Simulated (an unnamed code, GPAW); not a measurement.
**methylbenzenedithiol between two Ni chains: relaxation, then transmission at several levels**

How well does methylbenzenedithiol between two Ni chains conduct once its atoms have relaxed, and how much do cheaper levels lose?

Program: GPAW 26.7.0 and the unnamed code. Level of theory: unnamed-code plane waves; relaxation of the junction with the lead ends held; PAW set soft_1, in the first sound run; inputs show where later runs differ. Results are calculated unless marked as measured.

Most raw output is cut from this account.

## Step 1: Set-up

The cell holds 31 atoms: 16 Ni, 2 S, 7 C and 6 H. Cell: a = 16.408 Å, b = 11.227 Å, c = 40.292 Å, α = 90.0°, β = 90.0°, γ = 90.0°. Regions: left lead, 8 atoms (8 Ni); channel, 15 atoms (2 S, 7 C and 6 H); right lead, 8 atoms (8 Ni). Vacuum lies along a and b. The structure is stacked along c, and the current runs across the ab planes.

## Step 2: Relaxing the atoms

Transmission follows bond lengths closely, so the atoms between the held lead ends are relaxed first, from a slightly shaken start that lets symmetry break.

File input.yaml:

```yaml
crystal:
  lattice:
    - [16.4076762891, 0.0, 0.0]
    - [0.0, 11.2273015641, 0.0]
    - [0.0, 0.0, 40.2917127116]
  atoms:
    - { symbol: Ni, position: [0.5, 0.5, 0.0268045195], spin: 1.0 }
    - { symbol: Ni, position: [0.5, 0.5, 0.0804135586], spin: 1.0 }
    - { symbol: Ni, position: [0.5, 0.5, 0.1340225976], spin: 1.0 }
    - { symbol: Ni, position: [0.5, 0.5, 0.1876316367], spin: 1.0 }
    - { symbol: Ni, position: [0.5, 0.5, 0.2412406757], spin: 1.0 }
    - { symbol: Ni, position: [0.5, 0.5, 0.2948497148], spin: 1.0 }
    - { symbol: Ni, position: [0.4992772262, 0.5007051959, 0.3489108033], spin: 1.0 }
    - { symbol: Ni, position: [0.4982224909, 0.5020512433, 0.4022577015], spin: 1.0 }
[... 19 atom lines left out ...]
    - { symbol: Ni, position: [0.5, 0.5, 0.8123683633], spin: 1.0 }
    - { symbol: Ni, position: [0.5, 0.5, 0.8659774024], spin: 1.0 }
    - { symbol: Ni, position: [0.5, 0.5, 0.9195864414], spin: 1.0 }
    - { symbol: Ni, position: [0.5, 0.5, 0.9731954805], spin: 1.0 }
magnetization:
  spin_polarized: true
kpoints:
  mp_grid: { grid: [1, 1, 2] }
hamiltonian:
  xc: pbe
  pseudopotentials: { kind: paw, paw: { folder: soft_1 } }
scf:
  occupations: { method: fermi_dirac, width: 0.1 }
relax:
  f_tol: 0.03
  max_steps: 80
  constraints: [{ sites: [0, 1, 2, 3, 4, 5, 25, 26, 27, 28, 29, 30] }]
```

Run with:

```bash
> dft run input.yaml --threads 4 --pin off --max-ram 8192MiB --backend cpu --events-out ev --progress --plain --runs-dir out
```

Run time: 2.5 h. Hardware: 4 threads of Arm Neoverse V2, shared host; peak memory 7.7 GiB.

Relaxation path (22 of 35):

```csv
step,energy less that of the first step (eV),largest force component (eV/Å)
1,0.0000,4.3749
3,-0.9721,0.9274
4,-1.1380,0.2410
6,-1.3763,0.3131
7,-1.5019,0.2644
9,-1.7007,0.1426
11,-1.8193,0.1329
12,-1.8434,0.1652
14,-1.8767,0.1880
16,-1.9148,0.0991
17,-1.9287,0.0995
19,-1.9497,0.1654
20,-1.9589,0.1501
22,-1.9793,0.1605
24,-1.9978,0.2677
25,-2.0082,0.2635
27,-2.0376,0.2716
29,-2.0574,0.2530
30,-2.0636,0.1850
32,-2.0737,0.0572
33,-2.0750,0.0328
35,-2.0758,0.0078
```

The atoms that moved most (Å):

```csv
atom,dx,dy,dz,length
S23,-2.807,1.277,-0.274,3.096
H21,-2.507,1.463,0.878,3.033
H22,-2.547,1.470,0.716,3.026
C20,-2.236,1.447,0.784,2.776
H17,-2.087,1.405,1.152,2.767
C19,-2.122,1.155,-0.126,2.419
C16,-1.929,1.210,0.348,2.304
H18,-1.877,0.954,-0.795,2.251
```

This step gave:

```
free energy            : -97050.0557 eV
smearing term TS       : 1.464 eV
total moment           : 17.59 μB
absolute magnetization : 18.60 μB
symmetry operations    : 1
```

Site moment by element, in μB:

```csv
element,atoms,mean,spread (r.m.s.),least,largest
Ni,16,1.04,0.08,0.86,1.10
S,2,0.05,0.00,0.05,0.05
C,7,0.00,0.00,0.00,0.01
H,6,0.00,0.00,0.00,0.00
```

The atoms farthest from the mean of their element:

| atom | x, y, z (Å) | site moment (μB) |
| --- | --- | --- |
| Ni24 | 8.00, 5.39, 24.81 | 0.86 |
| Ni8 | 8.41, 5.41, 15.44 | 0.87 |
| Ni5 | 8.20, 5.61, 9.72 | 1.10 |
| Ni27 | 8.20, 5.61, 30.57 | 1.10 |
| Ni3 | 8.20, 5.61, 5.40 | 1.09 |
| Ni29 | 8.20, 5.61, 34.89 | 1.09 |
| Ni31 | 8.20, 5.61, 39.21 | 1.09 |
| Ni1 | 8.20, 5.61, 1.08 | 1.09 |

The relaxation lowered the energy of the cell by 2.08 eV.

## Step 3: Plane waves, PBE

A plane-wave run comes first: its basis does not favour the atoms, so it serves as the reference for the orbital bases.

This step: unnamed-code plane waves; Landauer transmission by layers, zero bias; PAW set soft_1 (unnamed code).

File input.yaml:

```yaml
crystal:
  lattice:
    - [16.4076762891, 0.0, 0.0]
    - [0.0, 11.2273015641, 0.0]
    - [0.0, 0.0, 40.2917127116]
  atoms:
    - { symbol: Ni, position: [0.5, 0.5, 0.0268045195], spin: 1.0 }
    - { symbol: Ni, position: [0.5, 0.5, 0.0804135586], spin: 1.0 }
    - { symbol: Ni, position: [0.5, 0.5, 0.1340225976], spin: 1.0 }
    - { symbol: Ni, position: [0.5, 0.5, 0.1876316367], spin: 1.0 }
    - { symbol: Ni, position: [0.5, 0.5, 0.2412406757], spin: 1.0 }
    - { symbol: Ni, position: [0.5, 0.5, 0.2948497148], spin: 1.0 }
    - { symbol: Ni, position: [0.5515382845, 0.3982499428, 0.3363966713], spin: 1.0 }
    - { symbol: Ni, position: [0.5126292094, 0.4818794396, 0.3832206847], spin: 1.0 }
[... 19 atom lines left out ...]
    - { symbol: Ni, position: [0.5, 0.5, 0.8123683633], spin: 1.0 }
    - { symbol: Ni, position: [0.5, 0.5, 0.8659774024], spin: 1.0 }
    - { symbol: Ni, position: [0.5, 0.5, 0.9195864414], spin: 1.0 }
    - { symbol: Ni, position: [0.5, 0.5, 0.9731954805], spin: 1.0 }
magnetization:
  spin_polarized: true
kpoints:
  mp_grid: { grid: [1, 1, 2] }
hamiltonian:
  xc: pbe
  pseudopotentials: { kind: paw, paw: { folder: soft_1 } }
scf:
  occupations: { method: fermi_dirac, width: 0.1 }
output:
  transmission:
    leads: [[0, 1]]
    e_range: [-2, 2]
    de: 0.025
    kmesh: [1, 1]
    reduced_basis: true
  write_potential: true
  write_density: true
  volumetric_format: npy
```

It took 3.5 s on 4 threads; peak memory 0.53 GiB.

The program refused the input before any cycle.

The program's message: “Error: memory limit exceeded: the `scf loop` phase needs 9.34 GiB against the run's memory maximum of 8.00 GiB; largest carriers: eigensolver slots 1.86 GiB, wavefunctions 1.82 GiB, projector tables 1 …”

## Step 4: Double-zeta polarised basis

The script solves lead and junction separately, takes H and S in the orbital basis, and joins semi-infinite leads through their self-energies; the dzp basis is the working standard.

This step: GPAW LCAO, PAW setups; Landauer transmission from Green's functions with principal layers (ASE), zero bias (GPAW 26.7.0).

File run.py:

```python
import json
import numpy as np
from ase import Atoms
from ase.transport.calculators import TransportCalculator
from gpaw import GPAW, FermiDirac
from gpaw.lcao.tools import get_lcao_hamiltonian
from scipy.linalg import eigh

# The junction with lead layers at both ends, along the third cell vector
device = Atoms(
    ['Ni', 'Ni', 'Ni', 'Ni', 'Ni', 'Ni', 'Ni', 'Ni', 'S', 'C', 'H', 'H', 'C', 'C', 'C', 'C', 'H', 'H', 'C', 'C', 'H', 'H', 'S', 'Ni', 'Ni', 'Ni', 'Ni', 'Ni', 'Ni', 'Ni', 'Ni'],
    positions=[
        [8.20384, 5.61365, 1.08000],
        [8.20384, 5.61365, 3.24000],
        [8.20384, 5.61365, 5.40000],
        [8.20384, 5.61365, 7.56000],
        [8.20384, 5.61365, 9.72000],
        [8.20384, 5.61365, 11.88000],
        [9.04946, 4.47127, 13.55400],
        [8.41105, 5.41021, 15.44062],
        [9.47035, 5.48540, 17.25352],
        [8.67979, 5.37350, 18.82686],
        [6.60595, 5.16339, 18.21826],
        [10.60641, 5.54393, 19.78818],
        [7.29423, 5.24138, 19.05996],
        [9.53172, 5.45306, 19.95657],
        [6.80523, 5.21119, 20.35720],
        [9.05695, 5.44152, 21.26889],
        [11.05225, 5.60687, 22.08290],
        [5.73217, 5.10988, 20.52434],
        [7.65654, 5.32736, 21.48567],
        [10.01012, 5.56031, 22.42144],
        [9.91282, 4.70048, 23.10770],
        [9.80277, 6.47069, 23.00974],
        [6.84819, 5.36744, 23.05145],
        [8.00458, 5.39270, 24.80501],
        [7.33033, 4.52879, 26.71184],
        [8.20384, 5.61365, 28.41171],
        [8.20384, 5.61365, 30.57171],
        [8.20384, 5.61365, 32.73171],
        [8.20384, 5.61365, 34.89171],
        [8.20384, 5.61365, 37.05171],
        [8.20384, 5.61365, 39.21171]],
    cell=[[16.40768, 0.0, 0.0], [0.0, 11.2273, 0.0], [0.0, 0.0, 40.29171]],
    pbc=True,
    magmoms=[1.0, 1.0, 1.0, 1.0, 1.0, 1.0, 1.0, 1.0, 0.0, 0.0, 0.0, 0.0, 0.0, 0.0, 0.0, 0.0, 0.0, 0.0, 0.0, 0.0, 0.0, 0.0, 0.0, 1.0, 1.0, 1.0, 1.0, 1.0, 1.0, 1.0, 1.0])

# One principal layer of the lead: the first 5 atoms of the device
lead = Atoms(
    ['Ni', 'Ni', 'Ni', 'Ni', 'Ni'],
    positions=[
        [8.20384, 5.61365, 1.08000],
        [8.20384, 5.61365, 3.24000],
        [8.20384, 5.61365, 5.40000],
        [8.20384, 5.61365, 7.56000],
        [8.20384, 5.61365, 9.72000]],
    cell=[[16.40768, 0.0, 0.0], [0.0, 11.2273, 0.0], [0.0, 0.0, 10.8]],
    pbc=True,
    magmoms=[1.0, 1.0, 1.0, 1.0, 1.0])

settings = dict(mode='lcao', basis='dzp', xc='PBE', h=0.18,
                occupations=FermiDirac(0.1), maxiter=250,
                mixer=dict(beta=0.05, nmaxold=8, weight=100.0),
                convergence=dict(density=0.0001))
energies = np.arange(-2, 2 + 1e-9, 0.025)
eta = 0.0001
n1, n2 = 1, 1
# k and -k transmit alike, so half of the mesh across the current serves
mesh = [(i, j) for i in range(n1) for j in range(n2) if (i, j) <= (-i % n1, -j % n2)]
weights = np.array([1 if (i, j) == (-i % n1, -j % n2) else 2 for i, j in mesh]) / (n1 * n2)

# [... helper functions left out ...]
fermi_lead = ground_state(lead, (1, 1, 11), 'lead.txt')
fermi_device = ground_state(device, (1, 1, 2), 'device.txt')
# [... loop over the mesh left out, but for ...]
        # Shift the lead onto the potential of the device's first layer
        shift = ((H[:, 0, 0] - H0[:, 0, 0]) / S0[0, 0]).real.mean()
# [...]
kT = 8.617333e-5 * 300
bias = [0.1, 0.2, 0.5, 1.0, 1.5, 2.0]
# [... integrals and printing left out ...]
```

Run with:

```bash
> OMP_NUM_THREADS=1 OPENBLAS_NUM_THREADS=1 python run.py
```

Numbers from this step:

| Property | Result |
| --- | --- |
| conductance | 0.3785 G₀ |
| largest coupling past the next principal layer | 1.00e-5 eV |
| largest misfit of the first principal layer | 0.1087 eV |
| shift that aligns the lead | 0.001342 eV |
| basis functions of the junction | 579 |
| basis functions of a principal layer | 135 |
| transmission at the Fermi level, spin up | 0.01920 |
| transmission at the Fermi level, spin down | 0.7825 |

Each spin. Table of transmission, zone mean by energy, zero at the Fermi level:

```csv
energy (eV),"T, spin up","T, spin down"
-2.000,0.839,0.193
-1.925,0.992,0.869
-1.800,0.595,0.0503
-1.650,0.913,0.0214
-1.600,0.221,0.0206
-1.400,0.0334,0.0317
-1.200,0.389,0.734
-1.050,1.00,0.447
-1.000,0.464,0.751
-0.900,0.519,0.700
-0.800,0.0518,0.826
-0.600,0.00437,0.0368
-0.400,0.0456,0.138
-0.250,0.940,0.282
-0.200,0.407,0.393
0.000,0.0192,0.783
0.200,0.00531,0.914
0.225,0.00470,0.955
0.400,0.00232,0.740
0.450,0.00197,0.975
0.600,0.00129,0.0807
0.800,8.4e-4,0.0170
1.000,6.5e-4,0.00517
1.200,5.9e-4,0.00247
1.400,7.6e-4,0.00170
1.600,0.140,0.00179
1.800,3.5e-4,0.0816
2.000,0.00486,0.00107
```

Not self-consistent under bias; the bias window is split evenly. The current through one cell, from the zero-bias transmission by bias:

```csv
bias (V),"current through one cell, from the zero-bias transmission (μA)"
0.100,2.88
0.200,5.57
0.500,14.3
1.000,23.6
1.500,26.1
2.000,34.7
```

The transmission of the three most open eigenchannels by energy, zero at the Fermi level:

```
energy (eV)  channel 1 up  channel 2 up  channel 3 up  channel 1 down  channel 2 down  channel 3 down
     -2.000         0.836       0.00322        9.4e-5           0.193               0               0
     -1.800         0.593       0.00207        9.6e-5          0.0497          5.3e-4               0
     -1.600         0.219       0.00221        1.2e-4          0.0169         0.00371          5.3e-9
     -1.400        0.0275       0.00562        1.6e-4          0.0266         0.00515          7.8e-7
     -1.200         0.380       0.00842        4.2e-4           0.732         0.00140          4.9e-6
     -1.000         0.459       0.00504        1.3e-5           0.750         0.00114          5.2e-5
     -0.800        0.0514        4.4e-4        1.3e-6           0.823         0.00344          4.2e-6
     -0.600       0.00437             0             0          0.0278         0.00899          2.1e-5
     -0.400        0.0456             0             0           0.137         0.00125          9.4e-5
     -0.200         0.407             0             0           0.392          6.0e-4          1.6e-5
      0.000        0.0192             0             0           0.782          4.1e-5          4.1e-6
      0.200       0.00531             0             0           0.914          7.0e-5          5.9e-7
      0.400       0.00232             0             0           0.740          9.0e-5          7.0e-7
      0.600       0.00129             0             0          0.0806          2.6e-5          7.9e-7
      0.800        8.4e-4             0             0          0.0170               0               0
      1.000        6.5e-4             0             0         0.00517               0               0
      1.200        5.9e-4             0             0         0.00247               0               0
      1.400        7.6e-4       1.4e-12             0         0.00170               0               0
      1.600         0.140       4.4e-12       1.8e-12         0.00179         1.0e-12               0
      1.800        3.5e-4             0             0          0.0816         3.0e-10         2.0e-12
      2.000       0.00421        4.1e-4        2.4e-4         0.00107         3.4e-11         3.3e-12
```

Site moment by element, in μB:

| element | atoms | mean | spread (r.m.s.) | least | largest |
| --- | --- | --- | --- | --- | --- |
| Ni | 16 | 1.15 | 0.08 | 0.97 | 1.21 |
| S | 2 | 0.07 | 0.00 | 0.07 | 0.07 |
| C | 7 | 0.01 | 0.00 | 0.00 | 0.01 |
| H | 6 | 0.00 | 0.00 | 0.00 | 0.00 |

The atoms farthest from the mean of their element:

```
atom        x, y, z (Å)  site moment (μB)
Ni24  8.00, 5.39, 24.81              0.97
 Ni8  8.41, 5.41, 15.44              0.99
 Ni7  9.05, 4.47, 13.55              1.06
Ni25  7.33, 4.53, 26.71              1.06
 Ni5   8.20, 5.61, 9.72              1.21
Ni27  8.20, 5.61, 30.57              1.21
 Ni2   8.20, 5.61, 3.24              1.21
Ni30  8.20, 5.61, 37.05              1.21
```

Couplings past the next layer reach 1.0e-5 eV, small enough to drop; the matrix elements of the cell's first layer differ from the bulk lead's by up to 0.11 eV. That layer keeps its own values in the calculation, and only beyond it is the lead taken as perfect. The Fermi levels of lead and junction count from different zeros of potential, one for each periodic cell; with both set to zero, the small remaining shift is what aligns them. By hand: G = 0.3785 × 77.48 μS = 29.3 μS, a resistance of 34.1 kΩ; at 0.1 V a linear junction would pass 2.93 μA, and the integral over the bias window gives 2.88 μA.

## Step 5: Single-zeta polarised basis

One radial function a shell plus polarisation makes the matrices smaller; the question is what that costs.

Edit run.py of step 4 so:

```diff
@@ -60,3 +60,3 @@
 
-settings = dict(mode='lcao', basis='dzp', xc='PBE', h=0.18,
+settings = dict(mode='lcao', basis='szp(dzp)', xc='PBE', h=0.18,
                 occupations=FermiDirac(0.1), maxiter=250,
```

Numbers from this step:

| Property | Result |
| --- | --- |
| conductance | 0.2125 G₀ |
| largest coupling past the next principal layer | 1.01e-5 eV |
| largest misfit of the first principal layer | 0.5104 eV |
| shift that aligns the lead | -0.04778 eV |
| basis functions of the junction | 345 |
| basis functions of a principal layer | 75 |
| transmission at the Fermi level, spin up | 0.004558 |
| transmission at the Fermi level, spin down | 0.3865 |

Each spin. The transmission, zone mean by energy, zero at the Fermi level:

```
energy (eV)  T, spin up  T, spin down
     -2.000       0.962         0.254
     -1.800       0.570        0.0126
     -1.600      0.0216        0.0382
     -1.400      0.0425         0.977
     -1.275       0.908         0.114
     -1.200       0.852        0.0571
     -1.100       0.950        0.0741
     -1.000       0.457         0.306
     -0.800      0.0138         0.283
     -0.600       0.223       0.00327
     -0.550       0.966       0.00363
     -0.400      0.0653        0.0215
     -0.200      0.0122         0.177
      0.000     0.00456         0.386
      0.200     0.00234         0.430
      0.400     0.00151         0.966
      0.600     0.00118        0.0681
      0.800     0.00121        0.0189
      1.000     0.00355       0.00756
      1.075       0.736       0.00653
      1.200      3.6e-4       0.00752
      1.400     0.00335        9.4e-4
      1.600      0.0138        0.0157
      1.800      0.0332        0.0414
      2.000      0.0792        0.0927
```

Not self-consistent under bias; the bias window is split evenly. The current through one cell, from the zero-bias transmission by bias:

```
bias (V)  current through one cell, from the zero-bias transmission (μA)
   0.100                                                            1.61
   0.200                                                            3.07
   0.500                                                            7.53
   1.000                                                            15.9
   1.500                                                            19.4
   2.000                                                            25.4
```

Table of transmission of the three most open eigenchannels by energy, zero at the Fermi level:

```csv
energy (eV),channel 1 up,channel 2 up,channel 3 up,channel 1 down,channel 2 down,channel 3 down
-2.000,0.959,0.00238,3.8e-5,0.254,0,0
-1.800,0.569,0.00112,3.1e-5,0.0123,3.8e-4,1.9e-11
-1.600,0.0189,0.00269,8.9e-6,0.0356,0.00267,5.8e-8
-1.400,0.0406,0.00187,5.5e-5,0.973,0.00347,1.9e-7
-1.200,0.839,0.0127,2.9e-4,0.0557,0.00142,5.9e-7
-1.000,0.456,0.00154,3.5e-6,0.303,0.00265,1.3e-4
-0.800,0.0136,1.9e-4,2.8e-9,0.282,7.1e-4,9.8e-5
-0.600,0.223,0,0,0.00219,7.5e-4,3.2e-4
-0.400,0.0653,0,0,0.0212,2.5e-4,5.1e-5
-0.200,0.0122,0,0,0.177,3.7e-4,4.8e-7
0.000,0.00456,0,0,0.386,1.3e-5,7.3e-6
0.200,0.00234,0,0,0.430,1.1e-4,1.2e-7
0.400,0.00151,0,0,0.965,5.0e-4,2.5e-6
0.600,0.00118,0,0,0.0681,7.6e-5,3.4e-6
0.800,0.00121,0,0,0.0189,0,0
1.000,0.00355,0,0,0.00756,0,0
1.200,3.6e-4,8.5e-12,0,0.00752,0,0
1.400,0.00303,2.1e-4,1.1e-4,9.4e-4,1.1e-9,0
1.600,0.0127,6.8e-4,4.0e-4,0.0147,5.5e-4,3.8e-4
1.800,0.0314,0.00138,4.3e-4,0.0398,0.00106,5.4e-4
2.000,0.0764,0.00241,4.1e-4,0.0903,0.00194,4.8e-4
```

Site moment by element, in μB:

```csv
element,atoms,mean,spread (r.m.s.),least,largest
Ni,16,1.26,0.08,1.12,1.32
S,2,0.06,0.00,0.06,0.06
C,7,0.00,0.00,0.00,0.01
H,6,0.00,0.00,0.00,0.00
```

The atoms farthest from the mean of their element:

| atom | x, y, z (Å) | site moment (μB) |
| --- | --- | --- |
| Ni24 | 8.00, 5.39, 24.81 | 1.12 |
| Ni8 | 8.41, 5.41, 15.44 | 1.13 |
| Ni7 | 9.05, 4.47, 13.55 | 1.16 |
| Ni25 | 7.33, 4.53, 26.71 | 1.16 |
| Ni4 | 8.20, 5.61, 7.56 | 1.32 |
| Ni28 | 8.20, 5.61, 32.73 | 1.32 |
| Ni1 | 8.20, 5.61, 1.08 | 1.32 |
| Ni31 | 8.20, 5.61, 39.21 | 1.31 |

The conductance, 0.212 G₀, lies 44 % below that of the dzp run. One computed point stands apart from its neighbours (T = 0.402 at 0.1 eV, between 0.138 and 0.144), which enters the thermal average. The first layer now differs from the lead by 0.51 eV after a shift of -0.048 eV, a far poorer match of lead and junction than at the start, whatever the conductance shows.

(Part 1 of 2 ends here.)

[Logs are printed without paths, hosts, clocks, repeated set-up lines and the standing remarks that a program may print on its own settings, such as how far it seeks lower states.]

[Hosts, paths, dates, database ids (printed as entryN), source tags and the programs' standing remarks are cut or masked in the printed files.]
